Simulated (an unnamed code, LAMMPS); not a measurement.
# An extra electron or hole in a frame of Li+ BF4- in ethylene carbonate and dimethyl sulfoxide and propylene carbonate from 300 K (188 atoms), part 2 of 5

Does an extra electron or hole in a frame of Li+ BF4- in ethylene carbonate and dimethyl sulfoxide and propylene carbonate from 300 K (188 atoms) stay spread out, or do the atoms trap it?

unnamed code; Kohn-Sham DFT, PBEsol, PAW (set soft_2), plane waves.

The cell: 44 C, 34 O, 76 H, 4 S, 5 B, 20 F and 5 Li. The network of contacts between molecules at the start is that of the classical potential that made the cell. Only the Γ point is sampled, in a cell whose shortest periodic width is 13 Å. The liquid is relaxed first.

So far. Step 2 (Single point at the start): The r.m.s. force at the start is 0.92 eV/Å.

## (3) Relaxation

With the cell held, the atoms are moved downhill towards a nearby minimum.

Input file input.yaml:

```yaml
crystal:
  lattice:
    - [12.99565, 0.0, 0.0]
    - [0.0, 12.99565, 0.0]
    - [0.0, 0.0, 12.99565]
  atoms:
    [... the 188 atom lines of step 2 ...]
kpoints:
  mp_grid: { grid: [1, 1, 1] }
hamiltonian:
  xc: pbesol
scf:
  occupations: { method: fixed }
output:
  forces: true
relax:
  f_tol: 0.06
  max_steps: 150
```

On the command line:

```sh
$ dft run input.yaml --threads 4 --pin off --max-ram 8192MiB --backend cpu --events-out ev --progress --plain --runs-dir out
```

Numbers of over 12 decimals in the logs are rounded to 6 here.

Log:

```text
[...]
Crystal: 188 atoms, lattice volume = 2194.795 Å³
Basis set: ecut = 420 eV, 42931 PW (Γ), exchange–correlation on 180×180×180 points (8 copies of the dense FFT grid, shifted against one another)
Bands: 513, of which v1, the nominal top of the filled ones, is band 325 counted from 1 (324 counted from 0)
Symmetry: 1 space group operations
[...]
k-points: 1
[...]
SCF iter   1: F=—  HF=-52455.280398 eV  |F-HF|=—  |Δ(HF+E_count)|=         —  Δρ=8.25e-3  dr2=1.36e0  ethr=1.77e-3  ⟨swp⟩=5.0  Hψ=1639  notcnv=0  defer=184
[...]
SCF iter   7: F=-52454.908812 eV  HF=-52454.908826 eV  |F-HF|=1.47e-5  |Δ(HF+E_count)|=   8.78e-5  Δρ=5.24e-5  dr2=5.14e-5  ethr=1.38e-8  ⟨swp⟩=3.0  Hψ=1409  notcnv=0
SCF 1 converged in 7 iterations: F = -52454.908812 eV  dr2 = 5.14e-5
[...]
relax step   1: F+E_penalty+E_count = -52454.90881178 eV  Δ(F+E_penalty+E_count) = +0.000e0 eV  max|allowed force component| = 3.394e0 eV/Å  Δτ_max = 0.0000 Å  (7 SCF iters, dr2 threshold 9.00e-5 eV, accepted)
[... from here on, the SCF cycles and remarks between the steps are left out ...]
relax step   2: F+E_penalty+E_count = -52460.98331051 eV  Δ(F+E_penalty+E_count) = -6.074e0 eV  max|allowed force component| = 1.760e0 eV/Å  Δτ_max = 0.1911 Å  (7 SCF iters, dr2 threshold 1.00e-4 eV, accepted)
relax step   3: F+E_penalty+E_count = -52462.63884366 eV  Δ(F+E_penalty+E_count) = -1.656e0 eV  max|allowed force component| = 1.057e0 eV/Å  Δτ_max = 0.1926 Å  (7 SCF iters, dr2 threshold 1.00e-4 eV, accepted)
relax step   4: F+E_penalty+E_count = -52463.23097320 eV  Δ(F+E_penalty+E_count) = -5.921e-1 eV  max|allowed force component| = 7.101e-1 eV/Å  Δτ_max = 0.1947 Å  (7 SCF iters, dr2 threshold 1.00e-4 eV, accepted)
relax step   5: F+E_penalty+E_count = -52463.53018536 eV  Δ(F+E_penalty+E_count) = -2.992e-1 eV  max|allowed force component| = 3.110e-1 eV/Å  Δτ_max = 0.1928 Å  (6 SCF iters, dr2 threshold 1.00e-4 eV, accepted)
relax step   6: F+E_penalty+E_count = -52463.68556113 eV  Δ(F+E_penalty+E_count) = -1.554e-1 eV  max|allowed force component| = 3.548e-1 eV/Å  Δτ_max = 0.1950 Å  (8 SCF iters, dr2 threshold 1.86e-5 eV, accepted)
relax step   7: F+E_penalty+E_count = -52463.79087378 eV  Δ(F+E_penalty+E_count) = -1.053e-1 eV  max|allowed force component| = 3.277e-1 eV/Å  Δτ_max = 0.1922 Å  (7 SCF iters, dr2 threshold 2.41e-5 eV, accepted)
relax step   8: F+E_penalty+E_count = -52463.86093155 eV  Δ(F+E_penalty+E_count) = -7.006e-2 eV  max|allowed force component| = 4.794e-1 eV/Å  Δτ_max = 0.1857 Å  (6 SCF iters, dr2 threshold 9.17e-5 eV, accepted)
relax step   9: F+E_penalty+E_count = -52463.92112893 eV  Δ(F+E_penalty+E_count) = -6.020e-2 eV  max|allowed force component| = 4.026e-1 eV/Å  Δτ_max = 0.1379 Å  (6 SCF iters, dr2 threshold 1.00e-4 eV, accepted)
relax step  10: F+E_penalty+E_count = -52463.97342270 eV  Δ(F+E_penalty+E_count) = -5.229e-2 eV  max|allowed force component| = 5.788e-1 eV/Å  Δτ_max = 0.1949 Å  (6 SCF iters, dr2 threshold 1.00e-4 eV, accepted)
relax step  11: F+E_penalty+E_count = -52464.01642225 eV  Δ(F+E_penalty+E_count) = -4.300e-2 eV  max|allowed force component| = 6.265e-1 eV/Å  Δτ_max = 0.1351 Å  (6 SCF iters, dr2 threshold 1.00e-4 eV, accepted)
relax step  12: F+E_penalty+E_count = -52464.06388855 eV  Δ(F+E_penalty+E_count) = -4.747e-2 eV  max|allowed force component| = 6.279e-1 eV/Å  Δτ_max = 0.1746 Å  (6 SCF iters, dr2 threshold 1.00e-4 eV, accepted)
relax step  13: F+E_penalty+E_count = -52464.11208258 eV  Δ(F+E_penalty+E_count) = -4.819e-2 eV  max|allowed force component| = 6.707e-1 eV/Å  Δτ_max = 0.1948 Å  (6 SCF iters, dr2 threshold 1.00e-4 eV, accepted)
relax step  14: F+E_penalty+E_count = -52464.16178111 eV  Δ(F+E_penalty+E_count) = -4.970e-2 eV  max|allowed force component| = 6.412e-1 eV/Å  Δτ_max = 0.1939 Å  (6 SCF iters, dr2 threshold 1.00e-4 eV, accepted)
relax step  15: F+E_penalty+E_count = -52464.21412147 eV  Δ(F+E_penalty+E_count) = -5.234e-2 eV  max|allowed force component| = 5.794e-1 eV/Å  Δτ_max = 0.1941 Å  (6 SCF iters, dr2 threshold 1.00e-4 eV, accepted)
relax step  16: F+E_penalty+E_count = -52464.26466004 eV  Δ(F+E_penalty+E_count) = -5.054e-2 eV  max|allowed force component| = 5.878e-1 eV/Å  Δτ_max = 0.1944 Å  (6 SCF iters, dr2 threshold 1.00e-4 eV, accepted)
relax step  17: F+E_penalty+E_count = -52464.30525551 eV  Δ(F+E_penalty+E_count) = -4.060e-2 eV  max|allowed force component| = 7.511e-1 eV/Å  Δτ_max = 0.1948 Å  (6 SCF iters, dr2 threshold 1.00e-4 eV, accepted)
relax step  18: F+E_penalty+E_count = -52464.34110325 eV  Δ(F+E_penalty+E_count) = -3.585e-2 eV  max|allowed force component| = 6.649e-1 eV/Å  Δτ_max = 0.1115 Å  (6 SCF iters, dr2 threshold 1.00e-4 eV, accepted)
relax step  19: F+E_penalty+E_count = -52464.39038183 eV  Δ(F+E_penalty+E_count) = -4.928e-2 eV  max|allowed force component| = 4.047e-1 eV/Å  Δτ_max = 0.1931 Å  (6 SCF iters, dr2 threshold 1.00e-4 eV, accepted)
relax step  20: F+E_penalty+E_count = -52464.41845621 eV  Δ(F+E_penalty+E_count) = -2.807e-2 eV  max|allowed force component| = 3.981e-1 eV/Å  Δτ_max = 0.1895 Å  (6 SCF iters, dr2 threshold 6.07e-5 eV, accepted)
relax step  21: F+E_penalty+E_count = -52464.44795238 eV  Δ(F+E_penalty+E_count) = -2.950e-2 eV  max|allowed force component| = 3.758e-1 eV/Å  Δτ_max = 0.1103 Å  (6 SCF iters, dr2 threshold 5.87e-5 eV, accepted)
relax step  22: F+E_penalty+E_count = -52464.48950513 eV  Δ(F+E_penalty+E_count) = -4.155e-2 eV  max|allowed force component| = 4.400e-1 eV/Å  Δτ_max = 0.1950 Å  (6 SCF iters, dr2 threshold 1.00e-4 eV, accepted)
relax step  23: F+E_penalty+E_count = -52464.50827160 eV  Δ(F+E_penalty+E_count) = -1.877e-2 eV  max|allowed force component| = 5.478e-1 eV/Å  Δτ_max = 0.1950 Å  (6 SCF iters, dr2 threshold 1.00e-4 eV, accepted)
relax step  24: F+E_penalty+E_count = -52464.53518519 eV  Δ(F+E_penalty+E_count) = -2.691e-2 eV  max|allowed force component| = 4.234e-1 eV/Å  Δτ_max = 0.0970 Å  (5 SCF iters, dr2 threshold 1.00e-4 eV, accepted)
relax step  25: F+E_penalty+E_count = -52464.51766071 eV  Δ(F+E_penalty+E_count) = +1.752e-2 eV  max|allowed force component| = 6.519e-1 eV/Å  Δτ_max = 0.2000 Å  (6 SCF iters, dr2 threshold 1.00e-4 eV, rejected (line search))
relax step  26: F+E_penalty+E_count = -52464.56614714 eV  Δ(F+E_penalty+E_count) = -3.096e-2 eV  max|allowed force component| = 1.253e-1 eV/Å  Δτ_max = 0.0974 Å  (10 SCF iters, accepted)
relax step  27: F+E_penalty+E_count = -52464.57920395 eV  Δ(F+E_penalty+E_count) = -1.306e-2 eV  max|allowed force component| = 1.042e-1 eV/Å  Δτ_max = 0.0976 Å  (9 SCF iters, accepted)
relax step  28: F+E_penalty+E_count = -52464.59021570 eV  Δ(F+E_penalty+E_count) = -1.101e-2 eV  max|allowed force component| = 1.291e-1 eV/Å  Δτ_max = 0.1463 Å  (10 SCF iters, accepted)
[...]
relax step  37: F+E_penalty+E_count = -52464.64891563 eV  Δ(F+E_penalty+E_count) = -1.536e-3 eV  max|allowed force component| = 7.245e-2 eV/Å  Δτ_max = 0.0402 Å  (9 SCF iters, accepted)
relax step  38: F+E_penalty+E_count = -52464.65050246 eV  Δ(F+E_penalty+E_count) = -1.587e-3 eV  max|allowed force component| = 6.795e-2 eV/Å  Δτ_max = 0.0576 Å  (9 SCF iters, accepted)
[...]
relax step  40: F+E_penalty+E_count = -52464.65199323 eV  Δ(F+E_penalty+E_count) = -3.359e-7 eV  max|allowed force component| = 4.881e-2 eV/Å  Δτ_max = 0.0000 Å  (4 SCF iters, accepted)
relax step  41: F+E_penalty+E_count = -52464.65351024 eV  Δ(F+E_penalty+E_count) = -1.517e-3 eV  max|allowed force component| = 6.520e-2 eV/Å  Δτ_max = 0.0734 Å  (9 SCF iters, accepted)
[...]
relax step  45: F+E_penalty+E_count = -52464.65994712 eV  Δ(F+E_penalty+E_count) = -1.546e-3 eV  max|allowed force component| = 9.759e-2 eV/Å  Δτ_max = 0.0981 Å  (9 SCF iters, accepted)
[...]
relax step  48: F+E_penalty+E_count = -52464.66991188 eV  Δ(F+E_penalty+E_count) = -4.650e-3 eV  max|allowed force component| = 1.944e-1 eV/Å  Δτ_max = 0.0973 Å  (5 SCF iters, dr2 threshold 2.27e-5 eV, accepted)
relax step  49: F+E_penalty+E_count = -52464.67561061 eV  Δ(F+E_penalty+E_count) = -5.699e-3 eV  max|allowed force component| = 3.354e-1 eV/Å  Δτ_max = 0.1410 Å  (6 SCF iters, dr2 threshold 3.78e-5 eV, accepted)
relax step  50: F+E_penalty+E_count = -52464.68277872 eV  Δ(F+E_penalty+E_count) = -7.168e-3 eV  max|allowed force component| = 3.985e-1 eV/Å  Δτ_max = 0.1068 Å  (5 SCF iters, dr2 threshold 1.00e-4 eV, accepted)
relax step  51: F+E_penalty+E_count = -52464.69201246 eV  Δ(F+E_penalty+E_count) = -9.234e-3 eV  max|allowed force component| = 4.143e-1 eV/Å  Δτ_max = 0.1122 Å  (5 SCF iters, dr2 threshold 1.00e-4 eV, accepted)
relax step  52: F+E_penalty+E_count = -52464.70212978 eV  Δ(F+E_penalty+E_count) = -1.012e-2 eV  max|allowed force component| = 5.177e-1 eV/Å  Δτ_max = 0.1788 Å  (5 SCF iters, dr2 threshold 1.00e-4 eV, accepted)
relax step  53: F+E_penalty+E_count = -52464.71213035 eV  Δ(F+E_penalty+E_count) = -1.000e-2 eV  max|allowed force component| = 4.333e-1 eV/Å  Δτ_max = 0.0915 Å  (5 SCF iters, dr2 threshold 1.00e-4 eV, accepted)
relax step  54: F+E_penalty+E_count = -52464.72468274 eV  Δ(F+E_penalty+E_count) = -1.255e-2 eV  max|allowed force component| = 3.064e-1 eV/Å  Δτ_max = 0.2000 Å  (6 SCF iters, dr2 threshold 1.00e-4 eV, accepted)
relax step  55: F+E_penalty+E_count = -52464.73694688 eV  Δ(F+E_penalty+E_count) = -1.226e-2 eV  max|allowed force component| = 9.689e-2 eV/Å  Δτ_max = 0.0782 Å  (5 SCF iters, dr2 threshold 4.70e-5 eV, accepted)
relax step  56: F+E_penalty+E_count = -52464.74125937 eV  Δ(F+E_penalty+E_count) = -4.312e-3 eV  max|allowed force component| = 5.458e-2 eV/Å  Δτ_max = 0.0620 Å  (9 SCF iters, accepted)
relax step  57: F+E_penalty+E_count = -52464.74383574 eV  Δ(F+E_penalty+E_count) = -2.576e-3 eV  max|allowed force component| = 1.008e-1 eV/Å  Δτ_max = 0.0784 Å  (9 SCF iters, accepted)
relax step  58: F+E_penalty+E_count = -52464.74587187 eV  Δ(F+E_penalty+E_count) = -2.036e-3 eV  max|allowed force component| = 6.139e-2 eV/Å  Δτ_max = 0.0326 Å  (9 SCF iters, accepted)
relax step  59: F+E_penalty+E_count = -52464.74820529 eV  Δ(F+E_penalty+E_count) = -2.333e-3 eV  max|allowed force component| = 2.208e-2 eV/Å  Δτ_max = 0.0562 Å  (9 SCF iters, accepted)
SCF converged after 9 iterations
Free energy (F): -52464.748205 eV
[...]
Internal energy: -52464.748205 eV  (E = F + TS)
E sigma→0 (E₀):  -52464.748205 eV
Fermi energy:    -0.370919 eV
[...]
Σ components = -52464.748205   (vs F -52464.748205, Δ=0.00e0)
--- Forces (eV/Å), atoms counted from 1 ---
  atom   1  C      0.00236733    -0.00326484     0.00064645
  atom   2  C     -0.00068358     0.00159508    -0.00112279
  atom   3  C      0.00328932     0.00190347    -0.00516721
  atom   4  O      0.00020281    -0.00405553     0.01050256
[...]
atom 188  Li    -0.00835305    -0.00530045    -0.01136713
  max |Σ_I F_I| component: 6.08e-5 eV/Å
--- Relaxed structure (59 steps of the walk, 58 accepted, 0 SCFs on fresh bases) ---
  F+E_penalty+E_count = -52464.74820529 eV   max|allowed force component| = 2.208e-2 eV/Å
  atoms:
    - { symbol: C, position: [0.901663, 0.576545, 0.484794] }
    - { symbol: C, position: [-0.00247614, 0.620249, 0.436661] }
    - { symbol: C, position: [0.980593, 0.716815, 0.371334] }
    - { symbol: O, position: [0.982482, 0.678476, 0.266990] }
[...]
- { symbol: Li, position: [0.129850, 0.887280, 0.572154] }
```

Wall time 11 min (4 threads of Intel Xeon Platinum 8488C (Sapphire Rapids), shared host); peak memory 3.1 GiB.

The relaxation converged after 59 steps, 9.84 eV below its start, with a largest force component of 0.022 eV/Å.

[end of part 2 of 5]

[Logs are printed without paths, hosts, clocks, repeated set-up lines and the standing remarks that a program may print on its own settings, such as how far it seeks lower states.]

[Hosts, paths, dates, database ids (printed as entryN), source tags and the programs' standing remarks are cut or masked in the printed files.]
